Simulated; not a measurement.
# Pt(111) / 1 layer Os(0001) / Pt(111): resistance against film thickness, part 2 of 2

Aim: what a thin film of another metal adds to the resistance, first Pt(111) / 1 layer Os(0001) / Pt(111).

unnamed code; plane-wave DFT, LDA, PAW files; ballistic transport by layer matching (Landauer), zero bias; PAW set soft_1.

So far. Step 4 (With 5 layers, k-mesh 15×15×1, film layers 5): The conductance of the junction is 6.4e14 S/m², 8.9 % under the 7.1e14 S/m² of the last finished run, no more than the error estimates, leads' steps apart, of 4.7 and 5.5 % together.

**5. With 7 layers, k-mesh 15×15×1, film layers 7**

The stack now holds 7 film layers; the k-mesh follows the cell, and the energies span -0.27 to 0.27 eV.

System of this step: Pt(111) / 7 layers Os(0001) / Pt(111). The cell holds 15 atoms: 8 Pt and 7 Os. Its edges and angles: a = 2.773 Å, b = 2.773 Å, c = 32.810 Å, α = 90.0°, β = 90.0°, γ = 120.0°. It derives from Pt and Os. Regions: lead, 8 atoms (8 Pt); films, 7 atoms (7 Os). The structure is stacked along c, and the current runs across the ab planes.

The input, input.yaml:

```yaml
crystal:
  lattice:
    - [2.7731313745, 0.0, 0.0]
    - [-1.3865656872, 2.4016022183, 0.0]
    - [0.0, 0.0, 32.810369826]
  atoms:
    - { symbol: Pt, position: [0.0, 0.0, 0.034505132] }
    - { symbol: Pt, position: [0.3333333333, 0.6666666667, 0.1035153961] }
    - { symbol: Pt, position: [0.6666666667, 0.3333333333, 0.1725256602] }
    - { symbol: Pt, position: [0.0, 0.0, 0.2415359242] }
    - { symbol: Os, position: [0.3333333333, 0.6666666667, 0.3080351911] }
    - { symbol: Os, position: [0.6666666667, 0.3333333333, 0.3720234607] }
    - { symbol: Os, position: [0.3333333333, 0.6666666667, 0.4360117304] }
    - { symbol: Os, position: [0.6666666667, 0.3333333333, 0.5] }
    - { symbol: Os, position: [0.3333333333, 0.6666666667, 0.5639882696] }
    - { symbol: Os, position: [0.6666666667, 0.3333333333, 0.6279765393] }
    - { symbol: Os, position: [0.3333333333, 0.6666666667, 0.6919648089] }
    - { symbol: Pt, position: [0.6666666667, 0.3333333333, 0.7584640758] }
    - { symbol: Pt, position: [0.0, 0.0, 0.8274743398] }
    - { symbol: Pt, position: [0.3333333333, 0.6666666667, 0.8964846039] }
    - { symbol: Pt, position: [0.6666666667, 0.3333333333, 0.965494868] }
kpoints:
  mp_grid: { grid: [15, 15, 1] }
hamiltonian:
  xc: lda
  pseudopotentials: { kind: paw, paw: { folder: soft_1 }, xc_functional: pbe }
scf:
  occupations: { method: fermi_dirac, width: 0.1 }
output:
  transmission:
    leads: [[0, 1]]
    kmesh: [30, 30]
    e_range: [-0.27, 0.27]
    de: 0.036
  write_potential: true
  write_density: true
  volumetric_format: npy
```

On the command line:

```bash
$ dft run input.yaml --threads 4 --pin off --max-ram 8192MiB --backend cpu --events-out ev --progress --plain --runs-dir out
```

It took 1.9 min on 4 threads of Intel Xeon Platinum 8375C at 2.90GHz (Ice Lake), shared host; peak memory 1.4 GiB; 5.8 min of CPU time.

This step gave:

```
free energy                                                                : -175806.8458 eV
energy at zero smearing                                                    : -175806.5718 eV
Fermi energy                                                               : 24.26 eV
step of the lead's potential                                               : 4.9 meV
estimated errors of the lead's conductance                                 : 0, 2.8, 1.4 % (band edges, k-mesh, distance from neutral)
lead conductance per cell                                                  : 1.759 G₀
conductance of the junction                                                : 6.38e14 S/m²
junction conductance per cell                                              : 0.5488 G₀
estimated errors of the junction's conductance                             : 0.2, 0.4, 6.1, 6.1, 0.9 % (energy step, band edges, k-mesh, leads' steps, distance from neutral)
area resistance that the stack adds (contact term taken off, spin by spin) : 1.078 fΩ m²
```

Per spin. Table of transmission, zone mean by energy, zero at the Fermi level:

```
energy (eV)  transmission, zone mean
     -0.270                    0.592
     -0.234                    0.575
     -0.198                    0.581
     -0.162                    0.565
     -0.126                    0.568
     -0.090                    0.564
     -0.054                    0.569
     -0.018                    0.577
      0.018                    0.549
      0.054                    0.492
      0.090                    0.480
      0.126                    0.466
      0.162                    0.484
      0.198                    0.470
      0.234                    0.458
      0.270                    0.422
```

The conductance of the junction is 6.4e14 S/m², 0.68 % under the 6.4e14 S/m² of the last finished run, within the error estimates, leads' steps apart, of 5.5 and 6.1 %.

**6. With 9 layers, k-mesh 15×15×1, film layers 9**

The stack now holds 9 film layers; the k-mesh follows the cell, and the energies span -0.27 to 0.27 eV.

System of this step: Pt(111) / 9 layers Os(0001) / Pt(111). The cell holds 17 atoms: 8 Pt and 9 Os. Cell: a = 2.773 Å, b = 2.773 Å, c = 37.009 Å, α = 90.0°, β = 90.0°, γ = 120.0°. It derives from Pt and Os. Regions: lead, 8 atoms (8 Pt); films, 9 atoms (9 Os). The structure is stacked along c, and the current runs across the ab planes.

input.yaml, the sections that differ from step 5:

```yaml
crystal:
  lattice:
    - [2.7731313745, 0.0, 0.0]
    - [-1.3865656872, 2.4016022183, 0.0]
    - [0.0, 0.0, 37.0093274089]
  atoms:
    - { symbol: Pt, position: [0.0, 0.0, 0.0305902923] }
    - { symbol: Pt, position: [0.3333333333, 0.6666666667, 0.0917708769] }
    - { symbol: Pt, position: [0.6666666667, 0.3333333333, 0.1529514614] }
    - { symbol: Pt, position: [0.0, 0.0, 0.214132046] }
    - { symbol: Os, position: [0.3333333333, 0.6666666667, 0.2730865229] }
    - { symbol: Os, position: [0.6666666667, 0.3333333333, 0.3298148922] }
    - { symbol: Os, position: [0.3333333333, 0.6666666667, 0.3865432615] }
    - { symbol: Os, position: [0.6666666667, 0.3333333333, 0.4432716307] }
    - { symbol: Os, position: [0.3333333333, 0.6666666667, 0.5] }
    - { symbol: Os, position: [0.6666666667, 0.3333333333, 0.5567283693] }
    - { symbol: Os, position: [0.3333333333, 0.6666666667, 0.6134567385] }
    - { symbol: Os, position: [0.6666666667, 0.3333333333, 0.6701851078] }
    - { symbol: Os, position: [0.3333333333, 0.6666666667, 0.7269134771] }
    - { symbol: Pt, position: [0.6666666667, 0.3333333333, 0.785867954] }
    - { symbol: Pt, position: [0.0, 0.0, 0.8470485386] }
    - { symbol: Pt, position: [0.3333333333, 0.6666666667, 0.9082291231] }
    - { symbol: Pt, position: [0.6666666667, 0.3333333333, 0.9694097077] }
# kpoints, hamiltonian, scf, output: as in step 5
```

Elapsed: 2.2 min, on 4 threads; peak memory 1.6 GiB.

Numbers from this step:

| Quantity | Value |
| --- | --- |
| free energy | -198045.8714 eV |
| energy at zero smearing | -198045.5820 eV |
| Fermi energy | 24.43 eV |
| step of the lead's potential | 5.6 meV |
| lead conductance per cell | 1.758 G₀ |
| conductance of the junction | 6.10e14 S/m² |
| junction conductance per cell | 0.5242 G₀ |
| estimated errors of the junction's conductance | 0.3, 0.2, 6.3, 6.5, 1.1 % (energy step, band edges, k-mesh, leads' steps, distance from neutral) |
| area resistance that the stack adds (contact term taken off, spin by spin) | 1.151 fΩ m² |

Per spin. The transmission, zone mean by energy, zero at the Fermi level:

```
energy (eV)  transmission, zone mean
     -0.270                    0.645
     -0.234                    0.680
     -0.198                    0.687
     -0.162                    0.651
     -0.126                    0.603
     -0.090                    0.592
     -0.054                    0.563
     -0.018                    0.530
      0.018                    0.528
      0.054                    0.488
      0.090                    0.452
      0.126                    0.422
      0.162                    0.394
      0.198                    0.391
      0.234                    0.393
      0.270                    0.367
```

The conductance of the junction is 6.1e14 S/m², 4.5 % under the 6.4e14 S/m² of the last finished run, within the error estimates, leads' steps apart, of 6.1 and 6.3 %.

**7. All levels side by side**

Times are for 4 threads of Intel Xeon Platinum 8375C at 2.90GHz (Ice Lake), shared host. Results by setting:

```
no.  film layers  area resistance that the stack adds (contact term taken off, spin by spin) (fΩ m²)  conductance of the junction (S/m²)     time  memory (GiB)
  1            1                                                                              0.4968                             1.02e15  1.9 min          0.91
  2            3                                                                              0.9274                             7.05e14     67 s          0.90
  3            5                                                                               1.069                             6.43e14     80 s           1.1
  4            7                                                                               1.078                             6.38e14  1.9 min           1.4
  5            9                                                                               1.151                             6.10e14  2.2 min           1.6
```

**8. Results**

```yaml
area_resistance_1_layer: 0.497 fΩ m²
area_resistance_3_layers: 0.927 fΩ m²
area_resistance_5_layers: 1.07 fΩ m²
area_resistance_7_layers: 1.08 fΩ m²
area_resistance_9_layers: 1.15 fΩ m²
```

What this shows: The stack adds 0.50 fΩ m² with 1 layer and 1.2 fΩ m² with 9. From 3 to 9 layers it grows by 24 %, though no single step exceeds the two runs' error estimates together; nothing scatters inside a perfect film, so this is no ohmic growth. Atoms sit on ideal sites and aren't relaxed. Spin-orbit coupling is left out, which matters for Os and Pt. Os(0001) is stretched by 1.4 % in plane to fit Pt(111). 1 further run is left out: refused by the program, or repeats without effect or without named leads.

[Logs are printed without paths, hosts, clocks, repeated set-up lines and the standing remarks that a program may print on its own settings, such as how far it seeks lower states.]

[Hosts, paths, dates, database ids (printed as entryN), source tags and the programs' standing remarks are cut or masked in the printed files.]
